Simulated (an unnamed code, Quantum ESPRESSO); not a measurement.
# YHf (Pm-3m): faulty phonon inputs

Aim: a sound run on YHf (Pm-3m), then inputs with one fault each.

Method: DFT LDA, scalar-relativistic, plane waves, JTH PAW pseudopotentials, in Quantum ESPRESSO 7.5.

The structure was built from a prototype and need not be the compound's stable phase.

### Step 1. The structure

It takes space group Pm-3m (No. 221, cubic). The conventional cell has a = 3.647 Å, b = 3.647 Å, c = 3.647 Å, α = 90.00°, β = 90.00°, γ = 90.00°. Hf has 8 Y at 3.16 Å nearest. Nearest to Y lie 8 Hf at 3.16 Å. Farther neighbours are not listed.

### Step 2. Self-consistent run for the response

The response is built on this ground state, so it is converged far tighter than an energy would need. Occupations are smeared.

The input, scf.in:

```
&control
   calculation = 'scf'
   prefix = 'x'
   outdir = './tmp'
   pseudo_dir = './pseudo'
   tprnfor = .true.
   tstress = .true.
/
&system
   ibrav = 0
   nat = 2
   ntyp = 2
   ecutwfc = 40.0
   ecutrho = 200.0
   occupations = 'smearing'
   smearing = 'gaussian'
   degauss = 0.02
/
&electrons
   conv_thr = 1.0d-12
   mixing_beta = 0.7
   electron_maxstep = 100
/
ATOMIC_SPECIES
 Hf    178.4900  Hf.upf
 Y      88.9058  Y.upf
CELL_PARAMETERS angstrom
     3.647002944    0.000000000    0.000000000
     0.000000000    3.647002944    0.000000000
     0.000000000    0.000000000    3.647002944
ATOMIC_POSITIONS crystal
 Hf     0.000000000   0.000000000   0.000000000
 Y      0.500000000   0.500000000   0.500000000
K_POINTS automatic
 8 8 8 0 0 0
```

The run is started by

```bash
$ OMP_NUM_THREADS=1 mpirun -n 4 pw.x -nk 4 -in scf.in > scf.out
```

Output:

```text
[banners, grids, parts of the stress and lines that vanish by symmetry left out]
Program PWSCF v.7.5
     file Hf.upf: wavefunction(s)  5S 5P 6P 5D 0D renormalized
     file Y.upf: wavefunction(s)  5S 5P 4D 0D renormalized
[...]
kinetic-energy cutoff     =      40.0000  Ry
     charge density cutoff     =     200.0000  Ry
     scf convergence threshold =      1.0E-12
[...]
Exchange-correlation= SLA PW NOGX NOGC
                           (   1   4   0   0   0   0   0)
[...]
48 Sym. Ops., with inversion, found
[...]
number of k points=    35  Gaussian smearing, width (Ry)=  0.0200
[...]
c_bands:  1 eigenvalues not converged
[...]
End of self-consistent calculation
[...]
the Fermi energy is    13.1000 ev
!    total energy              =    -953.08375440 Ry
[...]
convergence has been achieved in  11 iterations
[...]
atom    1 type  1   force =     0.00000000    0.00000000    0.00000000
     atom    2 type  2   force =     0.00000000    0.00000000    0.00000000
     Total force =     0.000000     Total SCF correction =     0.000000
[...]
total   stress  (Ry/bohr**3)                   (kbar)     P=       -0.77
[...]
XML data file, charge density, pseudopotentials, collected wavefunctions

   JOB DONE.
```

The job ended after 5.9 s (4 MPI ranks of Arm Neoverse V1, shared host; 23 s of CPU time).

Read from the output:

```yaml
volume_per_atom: 24.25 Å³
pressure: -0.077 GPa
gap_on_the_k_mesh: 0 eV
```

The cell stands at -0.077 GPa, close enough for phonons.

### Step 3. Phonons on a q mesh

Linear response treats each wavevector in the unit cell, with no supercell; the 2×2×2 mesh fixes the range of the force constants to be had.

The input, ph.in:

```
phonons
&inputph
   prefix = 'x'
   outdir = './tmp'
   fildyn = 'x.dyn'
   tr2_ph = 1.0d-18
   alpha_mix(1) = 0.4
   nmix_ph = 8
   ldisp = .true.
   nq1 = 2
   nq2 = 2
   nq3 = 2
/
```

The run is started by

```bash
$ OMP_NUM_THREADS=1 mpirun -n 4 ph.x -nk 4 -in ph.in > ph.out
```

Output:

```text
[banners, grids, parts of the stress and lines that vanish by symmetry left out]
[banner, memory and clock lines left out]
Program PHONON v.7.5

     ./tmp/x.save/

     file Hf.upf: wavefunction(s)  5S 5P 6P 5D 0D renormalized
     file Y.upf: wavefunction(s)  5S 5P 4D 0D renormalized

     IMPORTANT: XC functional enforced from input :
     Exchange-correlation= PW
                           (   1   4   0   0   0   0   0)
     Any further DFT definition will be discarded
     Please, verify this is what you really want

     G-vector sticks info

     Check: negative core charge=   -0.000019
     Reading collected, re-writing distributed wavefunctions in ./tmp/

     Dynamical matrices for ( 2, 2, 2)  uniform grid of q-points
     (   4 q-points):
       N         xq(1)         xq(2)         xq(3)
       1   0.000000000   0.000000000   0.000000000
       2   0.000000000   0.000000000  -0.500000000
       3   0.000000000  -0.500000000  -0.500000000
       4  -0.500000000  -0.500000000  -0.500000000

     Number and degeneracy of irreps per q-point
       N         xq(1)         xq(2)         xq(3)   N irreps
       1   0.000000000   0.000000000   0.000000000       2
        3   3
       2   0.000000000   0.000000000  -0.500000000       4
        1   2   1   2
       3   0.000000000  -0.500000000  -0.500000000       4
        1   1   2   2
       4  -0.500000000  -0.500000000  -0.500000000       2
        3   3

     Calculation of q =    0.0000000   0.0000000   0.0000000

     phonons

     bravais-lattice index     =            0
     lattice parameter (alat)  =       6.8918  a.u.
     unit-cell volume          =     327.3444 (a.u.)^3
     number of atoms/cell      =            2
     number of atomic types    =            2
     kinetic-energy cut-off    =      40.0000  Ry
     charge density cut-off    =     200.0000  Ry
     convergence threshold     =      1.0E-18
     beta                      =       0.4000
     number of iterations used =            8
     Exchange-correlation= PW
                           (   1   4   0   0   0   0   0)

     celldm(1)=    6.89184  celldm(2)=    0.00000  celldm(3)=    0.00000
     celldm(4)=    0.00000  celldm(5)=    0.00000  celldm(6)=    0.00000

     crystal axes: (cart. coord. in units of alat)
               a(1) = (  1.0000  0.0000  0.0000 )
               a(2) = (  0.0000  1.0000  0.0000 )
               a(3) = (  0.0000  0.0000  1.0000 )

     reciprocal axes: (cart. coord. in units 2 pi/alat)
               b(1) = (  1.0000  0.0000  0.0000 )
               b(2) = (  0.0000  1.0000  0.0000 )
               b(3) = (  0.0000  0.0000  1.0000 )

     Atoms inside the unit cell:

     Cartesian axes

     site n.  atom      mass           positions (alat units)
        1  Hf    178.4900   tau(    1) = (    0.00000    0.00000    0.00000  )
        2  Y      88.9058   tau(    2) = (    0.50000    0.50000    0.50000  )

     Computing dynamical matrix for
                    q = (   0.0000000   0.0000000   0.0000000 )

     49 Sym.Ops. (with q -> -q+G )

     G cutoff =  240.6247  (  15515 G-vectors)     FFT grid: ( 32, 32, 32)
     G cutoff =  192.4998  (  11075 G-vectors)  smooth grid: ( 27, 27, 27)

     number of k points=    35  Gaussian smearing, width (Ry)=  0.0200

     PseudoPot. # 1 for Hf read from file:
     ./pseudo/Hf.upf
     Pseudo is Projector augmented-wave + core cor, Zval = 12.0
     Shape of augmentation charge: SINC**2
     Using radial grid of 1119 points,  6 beta functions with:
                l(1) =   0
                l(2) =   0
                l(3) =   1
                l(4) =   1
                l(5) =   2
                l(6) =   2
     Q(r) pseudized with 0 coefficients

     PseudoPot. # 2 for Y  read from file:
     ./pseudo/Y.upf
     Pseudo is Projector augmented-wave + core cor, Zval = 11.0
     Shape of augmentation charge: BESSEL
     Using radial grid of 1070 points,  6 beta functions with:
                l(1) =   0
                l(2) =   0
                l(3) =   1
                l(4) =   1
                l(5) =   2
                l(6) =   2
     Q(r) pseudized with 0 coefficients

     Mode symmetry, O_h (m-3m)  point group:

     Atomic displacements:
     There are    2 irreducible representations

     Representation     1      3 modes -  To be done

     Representation     2      3 modes -  To be done

     Alpha used in Ewald sum =   1.9000

     Representation #   1 modes #   1   2   3

     Self-consistent Calculation
      iter #   1   av.it.:   7.3
      thresh= 1.000E-02 alpha_mix =  0.400 |ddv_scf|^2 =  3.012E-06
      iter #   2   av.it.:  12.7
      thresh= 1.736E-04 alpha_mix =  0.400 |ddv_scf|^2 =  4.946E-08
      iter #   3   av.it.:  13.3
      thresh= 2.224E-05 alpha_mix =  0.400 |ddv_scf|^2 =  5.799E-09
      iter #   4   av.it.:  13.6
      thresh= 7.615E-06 alpha_mix =  0.400 |ddv_scf|^2 =  2.207E-10
      iter #   5   av.it.:  13.9
      thresh= 1.486E-06 alpha_mix =  0.400 |ddv_scf|^2 =  8.329E-12
      iter #   6   av.it.:  13.2
      thresh= 2.886E-07 alpha_mix =  0.400 |ddv_scf|^2 =  3.590E-13
      iter #   7   av.it.:  12.1
      thresh= 5.992E-08 alpha_mix =  0.400 |ddv_scf|^2 =  1.588E-14
      iter #   8   av.it.:  14.7
      thresh= 1.260E-08 alpha_mix =  0.400 |ddv_scf|^2 =  8.249E-17
      iter #   9   av.it.:  14.2
      thresh= 9.082E-10 alpha_mix =  0.400 |ddv_scf|^2 =  2.430E-18
      iter #  10   av.it.:  14.1
      thresh= 1.559E-10 alpha_mix =  0.400 |ddv_scf|^2 =  2.674E-20

     End of self-consistent calculation

     Convergence has been achieved

     Representation #   2 modes #   4   5   6

     Self-consistent Calculation
      iter #   1   av.it.:   7.5
      thresh= 1.000E-02 alpha_mix =  0.400 |ddv_scf|^2 =  3.378E-06
      iter #   2   av.it.:  12.9
      thresh= 1.838E-04 alpha_mix =  0.400 |ddv_scf|^2 =  5.685E-08
      iter #   3   av.it.:  13.2
      thresh= 2.384E-05 alpha_mix =  0.400 |ddv_scf|^2 =  8.768E-09
      iter #   4   av.it.:  13.6
      thresh= 9.364E-06 alpha_mix =  0.400 |ddv_scf|^2 =  2.001E-10
[...]
End of self-consistent calculation

     Convergence has been achieved

     Number of q in the star =    1
     List of q in the star:
          1   0.000000000   0.000000000   0.000000000

     Diagonalizing the dynamical matrix

     q = (    0.000000000   0.000000000   0.000000000 )

 **************************************************************************
     freq (    1) =       0.057976 [THz] =       1.933879 [cm-1]
     freq (    2) =       0.057976 [THz] =       1.933879 [cm-1]
     freq (    3) =       0.057976 [THz] =       1.933879 [cm-1]
     freq (    4) =       4.448522 [THz] =     148.386729 [cm-1]
     freq (    5) =       4.448522 [THz] =     148.386729 [cm-1]
     freq (    6) =       4.448522 [THz] =     148.386729 [cm-1]
 **************************************************************************

     Mode symmetry, O_h (m-3m)  point group:

     freq (   1-   3) =          1.9  [cm-1]   --> T_1u G_15  G_4- I
     freq (   4-   6) =        148.4  [cm-1]   --> T_1u G_15  G_4- I

     Calculation of q =    0.0000000   0.0000000  -0.5000000
     [... set-up and bands at k+q left out ...]

     Mode symmetry, D_4h(4/mmm) point group:

     Atomic displacements:
     There are    4 irreducible representations

     Representation     1      1 modes -  To be done

     Representation     2      2 modes -  To be done

     Representation     3      1 modes -  To be done

     Representation     4      2 modes -  To be done

     Message from routine init_vloc:
     Interpolation table for Vloc re-allocated

     Alpha used in Ewald sum =   1.9000

     Representation #   1 mode #   1

     Self-consistent Calculation

[...]
End of self-consistent calculation

     Convergence has been achieved

     Representation #   2 modes #   2   3

     Self-consistent Calculation

[...]
End of self-consistent calculation

     Convergence has been achieved

     Representation #   3 mode #   4

     Self-consistent Calculation

[...]
End of self-consistent calculation

     Convergence has been achieved

     Representation #   4 modes #   5   6

     Self-consistent Calculation

[...]
End of self-consistent calculation

     Convergence has been achieved

     Number of q in the star =    3
     List of q in the star:
          1   0.000000000   0.000000000  -0.500000000
          2   0.000000000  -0.500000000   0.000000000
          3  -0.500000000   0.000000000   0.000000000

     Diagonalizing the dynamical matrix

     q = (    0.000000000   0.000000000  -0.500000000 )

 **************************************************************************
     freq (    1) =      -0.543593 [THz] =     -18.132303 [cm-1]
     freq (    2) =       2.328618 [THz] =      77.674336 [cm-1]
     freq (    3) =       2.328618 [THz] =      77.674336 [cm-1]
     freq (    4) =       3.086229 [THz] =     102.945516 [cm-1]
     freq (    5) =       3.086229 [THz] =     102.945516 [cm-1]
     freq (    6) =       3.660674 [THz] =     122.106924 [cm-1]
 **************************************************************************

     Mode symmetry, D_4h(4/mmm) point group:

     freq (   1-   1) =        -18.1  [cm-1]   --> A_2u X_4' M_4'
     freq (   2-   3) =         77.7  [cm-1]   --> E_u  X_5' M_5'
     freq (   4-   5) =        102.9  [cm-1]   --> E_g  X_5  M_5
     freq (   6-   6) =        122.1  [cm-1]   --> A_1g X_1  M_1

     Calculation of q =    0.0000000  -0.5000000  -0.5000000
     [... set-up and bands at k+q left out ...]

     Mode symmetry, D_4h(4/mmm) point group:

     Atomic displacements:
     There are    4 irreducible representations

     Representation     1      1 modes -  To be done

     Representation     2      1 modes -  To be done

     Representation     3      2 modes -  To be done

     Representation     4      2 modes -  To be done

     Alpha used in Ewald sum =   1.9000

     Representation #   1 mode #   1

     Self-consistent Calculation

[...]
End of self-consistent calculation

     Convergence has been achieved

     Representation #   2 mode #   2

     Self-consistent Calculation

[...]
End of self-consistent calculation

     Convergence has been achieved

     Representation #   3 modes #   3   4

     Self-consistent Calculation

[...]
End of self-consistent calculation

     Convergence has been achieved

     Representation #   4 modes #   5   6

     Self-consistent Calculation

[...]
End of self-consistent calculation

     Convergence has been achieved

     Number of q in the star =    3
     List of q in the star:
          1   0.000000000  -0.500000000  -0.500000000
          2  -0.500000000  -0.500000000   0.000000000
          3  -0.500000000   0.000000000  -0.500000000

     Diagonalizing the dynamical matrix

     q = (    0.000000000  -0.500000000  -0.500000000 )

 **************************************************************************
     freq (    1) =      -2.804249 [THz] =     -93.539672 [cm-1]
     freq (    2) =      -2.804249 [THz] =     -93.539672 [cm-1]
     freq (    3) =       2.347564 [THz] =      78.306302 [cm-1]
     freq (    4) =       2.731471 [THz] =      91.112067 [cm-1]
     freq (    5) =       4.111371 [THz] =     137.140588 [cm-1]
     freq (    6) =       4.111371 [THz] =     137.140588 [cm-1]
 **************************************************************************

     Mode symmetry, D_4h(4/mmm) point group:

     freq (   1-   2) =        -93.5  [cm-1]   --> E_u  X_5' M_5'
     freq (   3-   3) =         78.3  [cm-1]   --> B_1u X_2' M_2'
     freq (   4-   4) =         91.1  [cm-1]   --> A_2u X_4' M_4'
     freq (   5-   6) =        137.1  [cm-1]   --> E_u  X_5' M_5'

     Calculation of q =   -0.5000000  -0.5000000  -0.5000000
     [... set-up and bands at k+q left out ...]

     Mode symmetry, O_h (m-3m)  point group:

     Atomic displacements:
     There are    2 irreducible representations

     Representation     1      3 modes -  To be done

     Representation     2      3 modes -  To be done

     Alpha used in Ewald sum =   1.9000

     Representation #   1 modes #   1   2   3

     Self-consistent Calculation

[...]
End of self-consistent calculation

     Convergence has been achieved

     Representation #   2 modes #   4   5   6

     Self-consistent Calculation

[...]
iter #   4   av.it.:  13.7
      thresh= 1.001E-05 alpha_mix =  0.400 |ddv_scf|^2 =  9.003E-11

      iter #   5   av.it.:  14.2
      thresh= 9.488E-07 alpha_mix =  0.400 |ddv_scf|^2 =  9.026E-12

      iter #   6   av.it.:  14.4
      thresh= 3.004E-07 alpha_mix =  0.400 |ddv_scf|^2 =  1.005E-12

      iter #   7   av.it.:  13.1
      thresh= 1.003E-07 alpha_mix =  0.400 |ddv_scf|^2 =  1.602E-15

      iter #   8   av.it.:  14.4
      thresh= 4.003E-09 alpha_mix =  0.400 |ddv_scf|^2 =  1.824E-16

      iter #   9   av.it.:  14.4
      thresh= 1.351E-09 alpha_mix =  0.400 |ddv_scf|^2 =  8.193E-18

      iter #  10   av.it.:  13.4
      thresh= 2.862E-10 alpha_mix =  0.400 |ddv_scf|^2 =  2.862E-20

     End of self-consistent calculation

     Convergence has been achieved

     Number of q in the star =    1
     List of q in the star:
          1  -0.500000000  -0.500000000  -0.500000000

     Diagonalizing the dynamical matrix

     q = (   -0.500000000  -0.500000000  -0.500000000 )

 **************************************************************************
     freq (    1) =      -1.751014 [THz] =     -58.407545 [cm-1]
     freq (    2) =      -1.751014 [THz] =     -58.407545 [cm-1]
     freq (    3) =      -1.751014 [THz] =     -58.407545 [cm-1]
     freq (    4) =       2.700261 [THz] =      90.071025 [cm-1]
     freq (    5) =       2.700261 [THz] =      90.071025 [cm-1]
     freq (    6) =       2.700261 [THz] =      90.071025 [cm-1]
 **************************************************************************

     Mode symmetry, O_h (m-3m)  point group:

     freq (   1-   3) =        -58.4  [cm-1]   --> T_1u G_15  G_4-
     freq (   4-   6) =         90.1  [cm-1]   --> T_2g G_25' G_5+


[key lines of the parts left out:]
the Fermi energy is    13.1000 ev
```

Elapsed: 8.2 min, on 4 MPI ranks; 33 min of CPU time.

Numbers from this step:

```yaml
largest_acoustic_frequency_at_the_zone_centre_before_the_sum_rule: 1.93 cm⁻¹
highest_optical_zone_centre_mode_no_lo_to_term: 148.4 cm⁻¹
lowest_optical_zone_centre_mode: 148.4 cm⁻¹
lowest_mode_on_the_q_mesh_acoustic_ones_at_the_zone_centre_apart: -93.54 cm⁻¹
```

Frequencies (cm⁻¹) at each irreducible wavevector; negative means imaginary. Frequencies by wavevector:

```
 q (fractions)  star  mode 1  mode 2  mode 3  mode 4  mode 5  mode 6
         0 0 0     1    1.93    1.93    1.93   148.4   148.4   148.4
      0 0 -0.5     3  -18.13   77.67   77.67     103     103   122.1
   0 -0.5 -0.5     3  -93.54  -93.54   78.31   91.11   137.1   137.1
-0.5 -0.5 -0.5     1  -58.41  -58.41  -58.41   90.07   90.07   90.07
```

The acoustic modes at Γ come out as far as 1.9 cm⁻¹ from zero, where they should vanish, a small numerical error.

### Step 4. Ground state: one k-point

Changes to scf.in since step 2:

```diff
@@ -19,5 +19,5 @@
 &electrons
-   conv_thr = 1.0d-12
+   conv_thr = 1.0d-10
    mixing_beta = 0.7
-   electron_maxstep = 100
+   electron_maxstep = 60
 /
@@ -34,2 +34,2 @@
 K_POINTS automatic
- 8 8 8 0 0 0
+ 1 1 1 0 0 0
```

The run is started by

```bash
$ OMP_NUM_THREADS=1 mpirun -n 4 pw.x -nk 1 -in scf.in > scf.out
```

Output:

```text
[banners, grids, parts of the stress and lines that vanish by symmetry left out]
[banner, memory and clock lines left out]
Program PWSCF v.7.5

[...]
kinetic-energy cutoff     =      40.0000  Ry
     charge density cutoff     =     200.0000  Ry
     scf convergence threshold =      1.0E-10
[...]
Exchange-correlation= SLA PW NOGX NOGC
                           (   1   4   0   0   0   0   0)
[...]
48 Sym. Ops., with inversion, found
[...]
number of k points=     1  Gaussian smearing, width (Ry)=  0.0200
[...]
End of self-consistent calculation
[...]
the Fermi energy is    14.5087 ev
!    total energy              =    -953.63322977 Ry
[...]
convergence has been achieved in   8 iterations
[...]
atom    1 type  1   force =     0.00000000    0.00000000    0.00000000
     atom    2 type  2   force =     0.00000000    0.00000000    0.00000000
     Total force =     0.000000     Total SCF correction =     0.000000
[...]
total   stress  (Ry/bohr**3)                   (kbar)     P=     -281.78
[...]
XML data file, charge density, pseudopotentials, collected wavefunctions
```

The job ended after 1.7 s (4 MPI ranks; 6.4 s of CPU time).

The program raised no error, yet the settings are not those of a careful run.

The fault: one k-point; the pressure is -28.18 GPa against -0.077 GPa in the sound run.

One point can't stand for the zone of a small cell; the mesh has to be converged.

(Continued in part 2 of 2.)

[Host names and launcher messages were left out of these logs when they were recorded.]

[Logs are printed without paths, hosts, clocks, repeated set-up lines and the standing remarks that a program may print on its own settings, such as how far it seeks lower states.]

[Hosts, paths, dates, database ids (printed as entryN), source tags and the programs' standing remarks are cut or masked in the printed files.]
